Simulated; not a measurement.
Records of electronic-structure calculations.

### V(110) + 3 layers Cr(110) / 5.0 Å vacuum / V(110) under bias

The cell holds 27 atoms: 24 V and 3 Cr. Cell: a = 2.621 Å, b = 2.621 Å, c = 71.774 Å, α = 90.0°, β = 90.0°, γ = 109.5°. It derives from V and Cr. Regions: left lead, 15 atoms (12 V and 3 Cr); right lead, 12 atoms (12 V). Vacuum lies along c.

```yaml
method: plane-wave DFT, PBE, PAW files; density and current solved under bias between two reservoirs (Landauer), atoms on ideal sites; PAW set soft_1 (and 1 further level or step)
program: unnamed code
settings_of_one_run: cutoff 420 eV, 8×8×1 k-mesh, Fermi-Dirac occupations, smearing width 0.1 eV, lead face V(110), overlayer Cr(110), overlayer layers 3, gap 5 A, plane to plane, PAW set soft 1
cost: 2 runs, 1.6 h in all on 4 threads of Arm Neoverse V1, shared host (the runs of this entry)
notes: This run has no spin polarisation, although Cr and V can carry a moment. The program’s warnings: xc potential rough in thin density. The runs have no spin polarisation, although Cr can order magnetically, which would change the channels.
conductance_at_0_v: 1.6e14 S/m²
current_density_at_minus_1_v: -4.63e13 A/m²
current_density_at_minus_0p5_v: -4.27e13 A/m²
current_density_at_0p5_v: 4.92e13 A/m²
current_density_at_1_v: 6.88e13 A/m²
voltage_drop_at_1_v: 0.936 V
```

The junction passes 6.9e13 A/m² at 1 V and has a conductance of 1.6e14 S/m² at 0 V. With 0.13 G0 per surface cell the junction lies between tunnelling and contact.

[Logs are printed without paths, hosts, clocks, repeated set-up lines and the standing remarks that a program may print on its own settings, such as how far it seeks lower states.]

[Hosts, paths, dates, database ids (printed as entryN), source tags and the programs' standing remarks are cut or masked in the printed files.]
